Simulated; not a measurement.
# Random alloy of the zinc-blende GaAs-AlAs line, x = 0.625 (64 atoms), relaxed: mesh and functional compared

Which bonds does the relaxation leave, and how do the Kohn-Sham gap, forces and pressure change with k-mesh and functional?

Calculated with an electronic-structure code: Kohn-Sham DFT, PBE, PAW (set soft_2), plane waves; cutoff 420 eV, Γ point, fermi-dirac smearing of 0.025 eV.

**The cell**

The cell holds 64 atoms: 12 Ga, 32 As and 20 Al. Its edges and angles: a = 11.475 Å, b = 11.475 Å, c = 11.475 Å, α = 90.0°, β = 90.0°, γ = 90.0°. It derives from GaAs (zinc-blende GaAs-AlAs) and AlAs, repeated 2×2×2. Zinc-blende GaAs-AlAs: 64 atoms, 20 of 32 Ga sites given to Al at random, cell and internal coordinates interpolated linearly between the end members (Vegard's rule); not relaxed, displaced by a Gaussian of 0.02 Å. Lattice constants are starting values near those of PBE.

Cell and atoms were relaxed with PBE. The walk converged after 3 steps by the program's count, with a largest force component of 0.00910 eV/Å; it began at an r.m.s. force component of 0.22 eV/Å. The edges went from 11.475, 11.475, 11.475 to 11.480, 11.479, 11.478 Å, and the volume from 23.609 to 23.634 Å³ an atom (+0.1 %).

The input of the reference single point:

```yaml
crystal:
  lattice:
    - [11.48023, -0.00028, 0.00038]
    - [-0.00028, 11.4787, -0.00066]
    - [0.00038, -0.00066, 11.47826]
  atoms:
    - { symbol: Ga, position: [0.00041, 0.00029, 1.0e-05] }
    - { symbol: As, position: [0.12558, 0.12571, 0.12553] }
    - { symbol: Al, position: [0.00027, 0.25014, 0.25045] }
    - { symbol: As, position: [0.12535, 0.37506, 0.37518] }
    [... 58 atom lines left out ...]
    - { symbol: Al, position: [0.7501, 0.75045, 0.5001] }
    - { symbol: As, position: [0.87544, 0.8749, 0.6247] }
kpoints:
  mp_grid: { grid: [1, 1, 1] }
hamiltonian:
  xc: pbe
scf:
  occupations: { method: fermi_dirac, width: 0.025 }
output:
  forces: true
  stress: true
  populations: true
  dos:
    method: { smearing: { sigma: 0.08 } }
    de: 0.05
    projected: { site_lists: { Al: [Al], As: [As], Ga: [Ga] } }
  eigenvalues: true
  write_density: true
  write_potential: true
  volumetric_format: npy
```

**Bonds after relaxation**

Bonds by pair of elements; cutoffs follow the first minimum of g(r), held within bounds set by covalent radii, and pairs that aren't listed don't count as bonded:

| pair A-B | cutoff (Å) | bonds | mean length (Å) | spread (Å) | shortest (Å) | B about A | A about B |
| --- | --- | --- | --- | --- | --- | --- | --- |
| As-Al | 2.88 | 80 | 2.48 | 0.001 | 2.48 | 2.5 | 4 |
| As-Ga | 2.88 | 48 | 2.49 | 0.002 | 2.49 | 1.5 | 4 |

How many atoms have how many bonded neighbours:

| element | mean | 4 |
| --- | --- | --- |
| Al | 4 | 20 |
| As | 4 | 32 |
| Ga | 4 | 12 |

**Levels of theory**

Single points at the relaxed geometry:

| functional | k-mesh | Kohn-Sham gap (eV) | pressure (GPa) | r.m.s. force component (eV/Å) | SCF cycles | time |
| --- | --- | --- | --- | --- | --- | --- |
| PBE | 1×1×1 | 1.023 | 0.01 | 0.002 | 8 | 92 s |
| PBE | 2×2×2 | 1.036 | -0.17 | 0.003 | 8 | 9.2 min |
| HSE06 | 1×1×1 | 1.910 | -1.86 | 0.015 | 25 | 19 min |
| r2SCAN | 1×1×1 | 1.519 | -2.19 | 0.021 | 9 | 2.2 min |
| PBEsol | 1×1×1 | 0.943 | -2.24 | 0.029 | 8 | 49 s |

The gap is that between the highest filled and lowest empty Kohn-Sham level on the run's k-points. Cutoffs: 420 eV for PBE, HSE06 and PBEsol; 500 eV for r2SCAN. Times come from shared hosts and are rough.

**Findings**

The Kohn-Sham gap is 1.02 eV with PBE on the 1×1×1 mesh and 1.04 eV on 2×2×2. On the 1×1×1 mesh HSE06 changes the gap by +0.89 eV against PBE. Carrying that shift over to the 2×2×2 mesh gives 1.04 + 0.89 = 1.92 eV, an estimate that takes the shift to be alike at all k-points. On the reference's mesh the gap changes with r2SCAN by +0.50 eV and PBEsol by -0.08 eV. Against the reference the pressure changes with HSE06 by -1.9 GPa, r2SCAN by -2.2 GPa and PBEsol by -2.3 GPa; a negative change means a smaller volume than PBE would take. The denser mesh moves the energy by -71.9 meV/atom and the pressure by -0.18 GPa, so the reference mesh, on which the relaxation ran, isn't converged.

Limits: All single points share the geometry relaxed with PBE. One random arrangement of the atoms on their sites. In some runs the program notes that it cut back its work space to fit the memory limit, the exchange threshold is loose for the stress and the SCF threshold is loose for the stress. Spin–orbit coupling is left out; it splits the top valence bands of compounds with Ge, As, Se, Sb or Te and narrows their gaps.

Wall times in the study that this comes from, which may hold more runs than are used here (Al5Ga3As8, 64 atoms), all on 4 threads of Intel Xeon at 2.50GHz (Skylake/Cascade Lake), shared host:

| run | level | k-mesh | cutoff | wall time |
| --- | --- | --- | --- | --- |
| SCF | PBE | 1×1×1 | 420 eV | 57 s |
| cell relaxation | PBE | 1×1×1 | 420 eV | 3.8 min |
| SCF and DOS | PBE | 1×1×1 | 420 eV | 92 s |
| SCF and DOS | PBE | 2×2×2 | 420 eV | 9.2 min |
| SCF and DOS | HSE06 | 1×1×1 | 420 eV | 19 min |
| SCF and DOS | r2SCAN | 1×1×1 | 500 eV | 2.2 min |
| SCF and DOS | PBEsol | 1×1×1 | 420 eV | 49 s |

[Logs are printed without paths, hosts, clocks, repeated set-up lines and the standing remarks that a program may print on its own settings, such as how far it seeks lower states.]

[Hosts, paths, dates, database ids (printed as entryN), source tags and the programs' standing remarks are cut or masked in the printed files.]
